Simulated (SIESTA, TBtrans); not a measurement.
**Green-function transport: 1 layer of Pt in Ni(100), on the host's in-plane sites, first of a series**

How does the conductance change along a series of junctions, the first being 1 layer of Pt in Ni(100), on the host's in-plane sites? The current runs along the third cell vector; the first and last atoms are layers of the leads.

Main program and level: SIESTA 5.4.2 and TBtrans 5.4.2; PBEsol, numerical atomic orbitals (DZP), PseudoDojo norm-conserving files converted to PSML; Green functions with half-infinite leads, in the first sound run; inputs show where later runs differ.

This is a report of a sequence of runs, with most program output left out.

## 1. The structure

The cell holds 14 atoms: 13 Ni and 1 Pt. Its edges and angles: a = 2.489 Å, b = 2.489 Å, c = 25.405 Å, α = 90.0°, β = 90.0°, γ = 90.0°. Regions: left electrode layer, 4 atoms (4 Ni); scattering region, 6 atoms (5 Ni and 1 Pt); right electrode layer, 4 atoms (4 Ni). The structure's axis is c.

Coordinates:

```xyz
14
Lattice="2.4890 0.0000 0.0000 0.0000 2.4890 0.0000 0.0000 0.0000 25.4050" Properties=species:S:1:pos:R:3 pbc="T T T"
Ni    0.0000    0.0000    0.8800
Ni    1.2445    1.2445    2.6400
Ni    0.0000    0.0000    4.4000
Ni    1.2445    1.2445    6.1600
Ni    0.0000    0.0000    7.9200
Ni    1.2445    1.2445    9.6800
Pt    0.0000    0.0000   11.8225
Ni    1.2445    1.2445   13.9650
Ni    0.0000    0.0000   15.7250
Ni    1.2445    1.2445   17.4850
Ni    0.0000    0.0000   19.2450
Ni    1.2445    1.2445   21.0050
Ni    0.0000    0.0000   22.7650
Ni    1.2445    1.2445   24.5250
```

## 2. The electrode

First the electrode alone: a periodic run of one principal layer, saved for the self-energies. Its Fermi level is the reference for all that follows.

Input file ELEC.fdf:

```
SystemLabel ELEC
NumberOfAtoms 4
NumberOfSpecies 2
%block ChemicalSpeciesLabel
  1 28 Ni
  2 78 Pt
%endblock ChemicalSpeciesLabel
LatticeConstant 1.0 Ang
%block LatticeVectors
  2.489016 0.000000 0.000000
  0.000000 2.489016 0.000000
  0.000000 0.000000 7.040000
%endblock LatticeVectors
AtomicCoordinatesFormat Ang
%block AtomicCoordinatesAndAtomicSpecies
  0.000000 0.000000 0.880000 1
  1.244508 1.244508 2.640000 1
  0.000000 0.000000 4.400000 1
  1.244508 1.244508 6.160000 1
%endblock AtomicCoordinatesAndAtomicSpecies
%block DM.InitSpin
  1 0.70
  2 0.70
  3 0.70
  4 0.70
%endblock DM.InitSpin
XC.Functional GGA
XC.Authors PBEsol
PAO.BasisSize DZP
PAO.EnergyShift 0.01 Ry
PAO.SplitNorm 0.15
Mesh.Cutoff 300 Ry
ElectronicTemperature 300 K
Spin polarized
MaxSCFIterations 200
SCF.MustConverge true
SCF.DM.Tolerance 0.0001
SCF.H.Tolerance 0.001 eV
SCF.Mixer.Method Pulay
SCF.Mixer.Weight 0.05
SCF.Mixer.History 10
WriteMullikenPop 1
%block kgrid.MonkhorstPack
  10 0 0 0.0
  0 10 0 0.0
  0 0 14 0.0
%endblock kgrid.MonkhorstPack
Diag.ParallelOverK true
TS.HS.Save true
TS.DE.Save true
```

Started as:

```console
OMP_NUM_THREADS=1 mpirun -n 4 siesta ELEC.fdf > s0.lead.out
```

Wall time 37 s (4 MPI ranks of Arm Neoverse V1, shared host); peak memory 0.73 GiB.

This step gave:

```yaml
free_energy: -18242.8972 eV
fermi_energy: -3.758 eV
orbitals: 76
largest_coupling_past_the_next_principal_layer: 0 eV
```

SIESTA lists orbital radii in bohr. The longest on the lead's atoms, 6.14 bohr, is 3.25 Å, so two such orbitals overlap up to 6.50 Å; the nearest atoms of layers two apart are 8.97 Å apart. The projectors of the pseudopotentials let the Hamiltonian reach a little farther than the overlap.

A principal layer may touch only the next one. The stored Hamiltonian has no element past the next layer.

## 3. Self-consistent junction, 0 V, 14 atoms, case layers 1

This step: PBEsol, numerical atomic orbitals (DZP), PseudoDojo norm-conserving files converted to PSML; periodic run of the junction (SIESTA 5.4.2).

The junction runs as a periodic cell, and its Hamiltonian is saved for the transmission.

Input file DEV.fdf:

```
SystemLabel DEV
NumberOfAtoms 14
NumberOfSpecies 2
%block ChemicalSpeciesLabel
  1 28 Ni
  2 78 Pt
%endblock ChemicalSpeciesLabel
LatticeConstant 1.0 Ang
%block LatticeVectors
  2.489016 0.000000 0.000000
  0.000000 2.489016 0.000000
  0.000000 0.000000 25.404970
%endblock LatticeVectors
AtomicCoordinatesFormat Ang
%block AtomicCoordinatesAndAtomicSpecies
  0.000000 0.000000 0.880000 1
  1.244508 1.244508 2.640000 1
  0.000000 0.000000 4.400000 1
  1.244508 1.244508 6.160000 1
  0.000000 0.000000 7.920000 1
  1.244508 1.244508 9.680000 1
  0.000000 0.000000 11.822485 2
  1.244508 1.244508 13.964970 1
  0.000000 0.000000 15.724970 1
  1.244508 1.244508 17.484970 1
  0.000000 0.000000 19.244970 1
  1.244508 1.244508 21.004970 1
  0.000000 0.000000 22.764970 1
  1.244508 1.244508 24.524970 1
%endblock AtomicCoordinatesAndAtomicSpecies
%block DM.InitSpin
  1 0.70
  2 0.70
  3 0.70
  4 0.70
  5 0.70
  6 0.70
  8 0.70
  9 0.70
  10 0.70
  11 0.70
  12 0.70
  13 0.70
  14 0.70
%endblock DM.InitSpin
XC.Functional GGA
XC.Authors PBEsol
PAO.BasisSize DZP
PAO.EnergyShift 0.01 Ry
PAO.SplitNorm 0.15
Mesh.Cutoff 300 Ry
ElectronicTemperature 300 K
Spin polarized
MaxSCFIterations 200
SCF.MustConverge true
SCF.DM.Tolerance 0.0001
SCF.H.Tolerance 0.001 eV
SCF.Mixer.Method Pulay
SCF.Mixer.Weight 0.05
SCF.Mixer.History 10
WriteMullikenPop 1
%block kgrid.MonkhorstPack
  10 0 0 0.0
  0 10 0 0.0
  0 0 2 0.0
%endblock kgrid.MonkhorstPack
%block TS.Elecs
  Left
  Right
%endblock TS.Elecs
%block TS.Elec.Left
  HS ELEC.TSHS
  DM-init bulk
  chemical-potential Left
  semi-inf-direction -A3
  electrode-position 1
  bulk true
  Eta 0.0001 eV
  Out-of-core true
  tbt.Out-of-core false
%endblock TS.Elec.Left
%block TS.Elec.Right
  HS ELEC.TSHS
  DM-init bulk
  chemical-potential Right
  semi-inf-direction +A3
  electrode-position end -1
  bulk true
  Eta 0.0001 eV
  Out-of-core true
  tbt.Out-of-core false
%endblock TS.Elec.Right
%block TS.ChemPots
  Left
  Right
%endblock TS.ChemPots
%block TS.ChemPot.Left
  mu V/2
  contour.eq
    begin
      C-Left
      T-Left
    end
%endblock TS.ChemPot.Left
%block TS.Contour.C-Left
  part circle
  from -130.0 eV + V/2 to -10 kT + V/2
  points 40
  method g-legendre
%endblock TS.Contour.C-Left
%block TS.Contour.T-Left
  part tail
  from prev to inf
  points 10
  method g-fermi
%endblock TS.Contour.T-Left
%block TS.ChemPot.Right
  mu -V/2
  contour.eq
    begin
      C-Right
      T-Right
    end
%endblock TS.ChemPot.Right
%block TS.Contour.C-Right
  part circle
  from -130.0 eV - V/2 to -10 kT - V/2
  points 40
  method g-legendre
%endblock TS.Contour.C-Right
%block TS.Contour.T-Right
  part tail
  from prev to inf
  points 10
  method g-fermi
%endblock TS.Contour.T-Right
TS.Elecs.Neglect.Principal true
TS.Contours.Eq.Pole 2.5 eV
%block TS.Contours.nEq
  neq
%endblock TS.Contours.nEq
%block TS.Contour.nEq.neq
  part line
  from -|V|/2 - 5 kT to |V|/2 + 5 kT
  delta 0.02 eV
  method mid-rule
%endblock TS.Contour.nEq.neq
Diag.ParallelOverK true
SaveElectrostaticPotential true
DM.UseSaveDM true
SolutionMethod diagon
TS.HS.Save true
```

Started as:

```console
OMP_NUM_THREADS=1 mpirun -n 4 siesta DEV.fdf > s0.scf0.out
```

It took 5.3 min on 4 MPI ranks; peak memory 0.9 GiB.

This step gave:

```yaml
free_energy: -62840.4556 eV
fermi_energy: -3.571 eV
orbitals: 266
```

Mulliken moment by atom:

```tsv
atom	Mulliken moment (μB)
Ni1	0.678
Ni2	0.675
Ni3	0.673
Ni4	0.675
Ni5	0.700
Ni6	0.670
Pt7	0.123
Ni8	0.669
Ni9	0.700
Ni10	0.674
Ni11	0.672
Ni12	0.675
Ni13	0.678
Ni14	0.678
```

This run is periodic; the leads' self-energies come in only at the next step.

## 4. T(E) at 0 V, 14 atoms, case layers 1

This step: PBEsol, numerical atomic orbitals (DZP), PseudoDojo norm-conserving files converted to PSML; Hamiltonian of the periodic cell between leads' self-energies (TBtrans 5.4.2).

T(E) comes from the Green function of the saved Hamiltonian with both leads attached, energy by energy.

Input file TBT.fdf:

```
TS.Voltage 0 eV
TBT.HS DEV.TSHS
%block TBT.k
  20 0 0 0.0
  0 20 0 0.0
  0 0 1 0.0
%endblock TBT.k
%block TBT.Contour.line
  from -1.02 eV to 1.02 eV
  delta 0.04 eV
  method mid-rule
%endblock TBT.Contour.line
TBT.T.Bulk true
TBT.DOS.Gf true
TBT.T.Eig 0
TBT.Elecs.Eta 0.0001 eV
%include DEV.fdf
```

Started as:

```console
OMP_NUM_THREADS=1 mpirun -n 4 tbtrans TBT.fdf > s0.tbt0.out
```

Wall time 4.3 min (4 MPI ranks); peak memory 0.25 GiB.

Numbers from this step:

| Quantity | Value |
| --- | --- |
| transmission of spin up | 0.6371 |
| transmission of spin down | 1.582 |
| open channels, spin up | 0.7822 |
| open channels, spin down | 2.297 |
| conductance | 1.081 G₀ |
| conductance per area | 1.35e15 S/m² |

Each spin. The transmission by energy, zero at the Fermi level:

```tsv
energy (eV)	up	down
-1.000	1.55	1.00
-0.960	1.57	1.00
-0.880	1.72	1.09
-0.840	1.71	1.06
-0.800	1.64	1.07
-0.720	1.47	1.17
-0.680	1.29	1.14
-0.640	0.994	1.16
-0.560	0.652	1.24
-0.520	0.547	1.25
-0.440	0.541	1.19
-0.400	0.574	1.26
-0.360	0.577	1.24
-0.280	0.624	1.35
-0.240	0.635	1.41
-0.200	0.644	1.43
-0.120	0.627	1.48
-0.080	0.646	1.45
-0.040	0.637	1.49
0.000	0.637	1.58
0.040	0.640	1.54
0.080	0.637	1.46
0.120	0.641	1.32
0.200	0.650	0.960
0.240	0.665	0.865
0.280	0.679	0.831
0.360	0.695	0.756
0.400	0.699	0.736
0.440	0.700	0.728
0.520	0.692	0.703
0.560	0.709	0.716
0.640	0.720	0.736
0.680	0.721	0.742
0.720	0.721	0.769
0.800	0.723	0.774
0.840	0.721	0.770
0.880	0.715	0.763
0.960	0.702	0.765
1.000	0.702	0.761
```

At the mean Fermi level; k in fractions of b1, b2. Transmission by k, spin up, the first 40 of 202 rows:

```tsv
k1	k2	weight	t
-0.45	0	0.005	1.683
-0.4	0	0.005	0.9803
-0.35	0	0.005	0.991
-0.3	0	0.005	0.9734
-0.25	0	0.005	0.9562
-0.2	0	0.005	0.9428
-0.15	0	0.005	0.9401
-0.1	0	0.005	0.9677
-0.05	0	0.005	0.98
0	0	0.0025	0.7073
0.5	0	0.0025	1.944
-0.45	0.05	0.005	1.752
-0.4	0.05	0.005	0.9964
-0.35	0.05	0.005	0.9573
-0.3	0.05	0.005	0.9343
-0.25	0.05	0.005	0.9147
-0.2	0.05	0.005	0.9034
-0.15	0.05	0.005	0.9129
-0.1	0.05	0.005	0.7071
-0.05	0.05	0.005	0.9838
0	0.05	0.005	0.98
0.05	0.05	0.005	0.9838
0.1	0.05	0.005	0.7071
0.15	0.05	0.005	0.9129
0.2	0.05	0.005	0.9034
0.25	0.05	0.005	0.9147
0.3	0.05	0.005	0.9343
0.35	0.05	0.005	0.9573
0.4	0.05	0.005	0.9964
0.45	0.05	0.005	1.752
0.5	0.05	0.005	6.46e-7
-0.45	0.1	0.005	8.83e-9
-0.4	0.1	0.005	0.9831
-0.35	0.1	0.005	0.9043
-0.3	0.1	0.005	0.882
-0.25	0.1	0.005	0.8623
-0.2	0.1	0.005	0.8539
-0.15	0.1	0.005	0.8678
-0.1	0.1	0.005	0.923
-0.05	0.1	0.005	0.7071
```

Mulliken DOS an atom, spin up over height of the atomic layer and energy from the Fermi level.

Values in states/eV, 22 rows by 6 columns, each cell a mean:
```
0.11 0.12 0.13 0.12 0.11 0.11
0.14 0.15 0.13 0.15 0.15 0.17
0.16 0.24 0.33 0.24 0.16 0.17
0.13 0.14 0.14 0.14 0.14 0.13
0.13 0.15 0.14 0.15 0.14 0.13
0.14 0.19 0.19 0.19 0.14 0.14
0.14 0.15 0.16 0.15 0.14 0.14
0.14 0.15 0.16 0.15 0.15 0.15
0.15 0.16 0.45 0.16 0.15 0.16
0.18 0.18 0.25 0.18 0.18 0.20
0.15 0.17 0.27 0.17 0.15 0.15
0.15 0.18 0.29 0.18 0.15 0.15
0.17 0.25 0.28 0.25 0.17 0.15
0.17 0.19 0.26 0.19 0.17 0.17
0.19 0.20 0.33 0.20 0.18 0.21
0.26 0.45 0.71 0.45 0.25 0.21
0.28 0.43 0.57 0.43 0.28 0.25
1.16 1.32 0.75 1.32 1.11 1.27
2.39 2.30 0.91 2.31 2.34 2.74
1.98 2.02 0.80 2.03 1.97 2.07
1.43 1.71 0.71 1.72 1.43 1.54
1.27 1.47 0.62 1.47 1.26 1.21
```
Columns: height of the atomic layer (Å) from 7.92 to 17.5 (not evenly spaced); rows upwards: energy from the Fermi level (eV) from -1 to 1.

At the mean Fermi level; k in fractions of b1, b2. Transmission by k, spin down, the first 40 of 202 rows:

```tsv
k1	k2	weight	t
-0.45	0	0.005	1.011
-0.4	0	0.005	1.044
-0.35	0	0.005	2.315
-0.3	0	0.005	2.041
-0.25	0	0.005	1.996
-0.2	0	0.005	1.996
-0.15	0	0.005	1.945
-0.1	0	0.005	1.888
-0.05	0	0.005	2.414
0	0	0.0025	2.619
0.5	0	0.0025	0.9986
-0.45	0.05	0.005	1.352
-0.4	0.05	0.005	2.698
-0.35	0.05	0.005	2.213
-0.3	0.05	0.005	1.928
-0.25	0.05	0.005	1.951
-0.2	0.05	0.005	1.95
-0.15	0.05	0.005	1.919
-0.1	0.05	0.005	1.935
-0.05	0.05	0.005	2.194
0	0.05	0.005	2.414
0.05	0.05	0.005	2.194
0.1	0.05	0.005	1.935
0.15	0.05	0.005	1.919
0.2	0.05	0.005	1.95
0.25	0.05	0.005	1.951
0.3	0.05	0.005	1.928
0.35	0.05	0.005	2.213
0.4	0.05	0.005	2.698
0.45	0.05	0.005	1.352
0.5	0.05	0.005	1.37
-0.45	0.1	0.005	1.581
-0.4	0.1	0.005	2.532
-0.35	0.1	0.005	1.76
-0.3	0.1	0.005	1.682
-0.25	0.1	0.005	1.735
-0.2	0.1	0.005	1.752
-0.15	0.1	0.005	1.768
-0.1	0.1	0.005	1.79
-0.05	0.1	0.005	1.935
```

Mulliken DOS an atom, spin down over height of the atomic layer and energy from the Fermi level.

Ten even steps from '0' (0.12 states/eV) to '9' (2.35 states/eV), each cell a mean:
```
000000
000000
000000
000000
000000
000000
000000
221212
431344
972799
872787
662665
452544
462644
372733
351534
663665
462646
461645
551555
552554
441443
```
Columns: height of the atomic layer (Å) from 7.92 to 17.5 (not evenly spaced); rows upwards: energy from the Fermi level (eV) from -1 to 1.

Each spin. Open channels of the lead against energy, zero at the Fermi level:

```tsv
energy (eV)	up	down
-1.000	2.10	1.62
-0.920	2.24	1.96
-0.880	2.37	1.93
-0.800	2.35	1.94
-0.720	2.50	1.95
-0.640	1.71	1.84
-0.600	1.33	1.83
-0.520	0.652	1.88
-0.440	0.692	1.71
-0.360	0.692	1.73
-0.320	0.772	1.73
-0.240	0.762	1.97
-0.160	0.782	2.02
-0.120	0.782	2.01
-0.040	0.782	2.11
0.000	0.782	2.30
0.040	0.802	2.30
0.120	0.842	2.26
0.160	0.842	1.90
0.240	0.802	1.24
0.320	0.837	0.991
0.360	0.842	0.911
0.440	0.862	0.842
0.520	0.882	0.812
0.600	0.882	0.812
0.640	0.882	0.812
0.720	0.902	0.852
0.800	0.922	0.852
0.880	0.922	0.852
0.920	0.892	0.861
1.000	0.872	0.862
```

Each spin; device region. The density of states by energy, zero at the Fermi level; read off at these points; values in states/eV:

```tsv
energy (eV)	up	down
-1.000	6.89	5.78
-0.960	7.62	5.30
-0.880	8.37	7.07
-0.840	9.82	7.23
-0.800	9.81	6.64
-0.720	14.2	6.98
-0.680	12.7	7.47
-0.640	9.71	6.96
-0.560	3.63	8.63
-0.520	1.59	6.82
-0.440	3.19	5.73
-0.400	1.71	5.44
-0.360	1.20	8.86
-0.280	1.22	5.80
-0.240	1.12	6.11
-0.200	1.09	8.58
-0.120	1.47	6.79
-0.080	1.03	7.58
-0.040	1.05	7.64
0.000	1.32	9.19
0.040	1.01	9.66
0.080	0.999	11.3
0.120	1.14	12.8
0.200	1.78	7.09
0.240	0.869	5.02
0.280	0.986	4.32
0.360	0.886	2.04
0.400	0.877	2.06
0.440	0.901	1.40
0.520	1.05	1.51
0.560	0.905	1.24
0.640	0.808	1.06
0.680	0.799	0.998
0.720	0.815	1.15
0.800	0.919	1.07
0.840	0.912	1.03
0.880	0.893	0.975
0.960	0.696	0.939
1.000	0.673	1.04
```

The conductance is 1.08 G0. By hand: With G0 = 2e²/h = 77.48 µS, G = 1.08 × 77.48 µS = 83.7 µS, a resistance of 11.9 kΩ a cell. Per area that is a resistance of 7.4e-4 Ω µm².

## 5. The junction at zero bias, 14 atoms, case layers 2

This step: PBEsol, numerical atomic orbitals (DZP), PseudoDojo norm-conserving files converted to PSML; periodic run of the junction (SIESTA 5.4.2).

System of this step: 2 layers of Pt in Ni(100), on the host's in-plane sites. The cell holds 14 atoms: 12 Ni and 2 Pt. Cell: a = 2.489 Å, b = 2.489 Å, c = 26.170 Å, α = 90.0°, β = 90.0°, γ = 90.0°. Regions: left electrode layer, 4 atoms (4 Ni); scattering region, 6 atoms (4 Ni and 2 Pt); right electrode layer, 4 atoms (4 Ni). The structure's axis is c.

Changed here: layers 2.

Edit DEV.fdf of step 3 so:

```diff
@@ -11,3 +11,3 @@
   0.000000 2.489016 0.000000
-  0.000000 0.000000 25.404970
+  0.000000 0.000000 26.169940
 %endblock LatticeVectors
@@ -22,9 +22,9 @@
   0.000000 0.000000 11.822485 2
-  1.244508 1.244508 13.964970 1
-  0.000000 0.000000 15.724970 1
-  1.244508 1.244508 17.484970 1
-  0.000000 0.000000 19.244970 1
-  1.244508 1.244508 21.004970 1
-  0.000000 0.000000 22.764970 1
-  1.244508 1.244508 24.524970 1
+  1.244508 1.244508 14.347455 2
+  0.000000 0.000000 16.489940 1
+  1.244508 1.244508 18.249940 1
+  0.000000 0.000000 20.009940 1
+  1.244508 1.244508 21.769940 1
+  0.000000 0.000000 23.529940 1
+  1.244508 1.244508 25.289940 1
 %endblock AtomicCoordinatesAndAtomicSpecies
@@ -37,3 +37,2 @@
   6 0.70
-  8 0.70
   9 0.70
```

Started as:

```console
OMP_NUM_THREADS=1 mpirun -n 4 siesta DEV.fdf > s1.scf0.out
```

It took 4.5 min on 4 MPI ranks; peak memory 0.91 GiB.

Mulliken moment by atom:

```tsv
atom	Mulliken moment (μB)
Ni1	0.672
Ni2	0.671
Ni3	0.669
Ni4	0.668
Ni5	0.700
Ni6	0.668
Pt7	0.098
Pt8	0.098
Ni9	0.668
Ni10	0.700
Ni11	0.668
Ni12	0.669
Ni13	0.671
Ni14	0.672
```

## 6. Transmission at zero bias, 14 atoms, case layers 2

This step: PBEsol, numerical atomic orbitals (DZP), PseudoDojo norm-conserving files converted to PSML; Hamiltonian of the periodic cell between leads' self-energies (TBtrans 5.4.2).

TBT.fdf is that of step 4.

Started as:

```console
OMP_NUM_THREADS=1 mpirun -n 4 tbtrans TBT.fdf > s1.tbt0.out
```

Run time: 4.2 min. Hardware: 4 MPI ranks; peak memory 0.27 GiB.

Each spin. The transmission by energy, zero at the Fermi level:

```tsv
energy (eV)	up	down
-1.000	1.11	0.799
-0.920	1.18	0.796
-0.880	1.23	0.788
-0.800	1.25	0.811
-0.760	1.28	0.864
-0.720	1.17	0.924
-0.640	0.842	0.914
-0.600	0.601	0.914
-0.520	0.451	0.915
-0.440	0.518	0.875
-0.360	0.546	0.972
-0.320	0.544	0.963
-0.240	0.540	1.05
-0.160	0.599	1.12
-0.120	0.621	1.13
-0.040	0.639	1.11
0.000	0.645	1.16
0.040	0.648	1.15
0.120	0.625	1.06
0.160	0.630	0.936
0.200	0.649	0.807
0.240	0.642	0.746
0.320	0.634	0.717
0.360	0.631	0.732
0.440	0.626	0.710
0.520	0.621	0.705
0.600	0.637	0.699
0.640	0.639	0.690
0.720	0.638	0.693
0.800	0.637	0.701
0.880	0.631	0.695
0.920	0.616	0.682
1.000	0.608	0.688
```

The conductance is 0.889 G0, 18 % under that of the case layers 1. Per area that is a resistance of 9.0e-4 Ω µm².

## 7. The junction at zero bias, 16 atoms, case layers 3

This step: PBEsol, numerical atomic orbitals (DZP), PseudoDojo norm-conserving files converted to PSML; periodic run of the junction (SIESTA 5.4.2).

System of this step: 3 layers of Pt in Ni(100), on the host's in-plane sites. The cell holds 16 atoms: 13 Ni and 3 Pt. Its edges and angles: a = 2.489 Å, b = 2.489 Å, c = 30.455 Å, α = 90.0°, β = 90.0°, γ = 90.0°. Regions: left electrode layer, 4 atoms (4 Ni); scattering region, 8 atoms (5 Ni and 3 Pt); right electrode layer, 4 atoms (4 Ni). The structure's axis is c.

Changed here: layers 3.

Edit DEV.fdf of step 5 so:

```diff
@@ -1,3 +1,3 @@
 SystemLabel DEV
-NumberOfAtoms 14
+NumberOfAtoms 16
 NumberOfSpecies 2
@@ -11,3 +11,3 @@
   0.000000 2.489016 0.000000
-  0.000000 0.000000 26.169940
+  0.000000 0.000000 30.454910
 %endblock LatticeVectors
@@ -23,8 +23,10 @@
   1.244508 1.244508 14.347455 2
-  0.000000 0.000000 16.489940 1
-  1.244508 1.244508 18.249940 1
-  0.000000 0.000000 20.009940 1
-  1.244508 1.244508 21.769940 1
-  0.000000 0.000000 23.529940 1
-  1.244508 1.244508 25.289940 1
+  0.000000 0.000000 16.872425 2
+  1.244508 1.244508 19.014910 1
+  0.000000 0.000000 20.774910 1
+  1.244508 1.244508 22.534910 1
+  0.000000 0.000000 24.294910 1
+  1.244508 1.244508 26.054910 1
+  0.000000 0.000000 27.814910 1
+  1.244508 1.244508 29.574910 1
 %endblock AtomicCoordinatesAndAtomicSpecies
@@ -37,3 +39,2 @@
   6 0.70
-  9 0.70
   10 0.70
@@ -43,2 +44,4 @@
   14 0.70
+  15 0.70
+  16 0.70
 %endblock DM.InitSpin
```

Started as:

```console
OMP_NUM_THREADS=1 mpirun -n 4 siesta DEV.fdf > s2.scf0.out
```

Elapsed: 9 min, on 4 MPI ranks; peak memory 0.96 GiB.

Mulliken moment by atom:

```tsv
atom	Mulliken moment (μB)
Ni1	0.678
Ni2	0.675
Ni3	0.674
Ni4	0.674
Ni5	0.707
Ni6	0.686
Pt7	0.107
Pt8	0.014
Pt9	0.107
Ni10	0.686
Ni11	0.707
Ni12	0.674
Ni13	0.674
Ni14	0.675
Ni15	0.678
Ni16	0.678
```

## 8. T(E) at 0 V, 16 atoms, case layers 3

This step: PBEsol, numerical atomic orbitals (DZP), PseudoDojo norm-conserving files converted to PSML; Hamiltonian of the periodic cell between leads' self-energies (TBtrans 5.4.2).

TBT.fdf is that of step 6.

Started as:

```console
OMP_NUM_THREADS=1 mpirun -n 4 tbtrans TBT.fdf > s2.tbt0.out
```

Wall time 4.4 min (4 MPI ranks); peak memory 0.27 GiB.

Each spin. Table of transmission by energy, zero at the Fermi level:

```tsv
energy (eV)	up	down
-1.000	0.969	0.797
-0.920	1.04	0.806
-0.800	1.10	0.800
-0.760	1.12	0.807
-0.720	1.08	0.822
-0.600	0.596	0.718
-0.520	0.403	0.778
-0.440	0.392	0.760
-0.320	0.477	0.877
-0.240	0.513	0.980
-0.160	0.510	1.03
-0.040	0.556	0.960
0.000	0.562	0.992
0.040	0.576	0.982
0.160	0.592	0.812
0.240	0.602	0.683
0.320	0.607	0.685
0.440	0.631	0.690
0.520	0.634	0.678
0.560	0.640	0.680
0.600	0.640	0.691
0.720	0.620	0.691
0.800	0.619	0.678
0.920	0.610	0.663
1.000	0.615	0.669
```

The conductance is 0.770 G0, 29 % under that of the case layers 1. Per area that is a resistance of 0.00104 Ω µm².

(Continued in part 2 of 2.)

[Logs are printed without paths, hosts, clocks, repeated set-up lines and the standing remarks that a program may print on its own settings, such as how far it seeks lower states.]

[Hosts, paths, dates, database ids (printed as entryN), source tags and the programs' standing remarks are cut or masked in the printed files.]
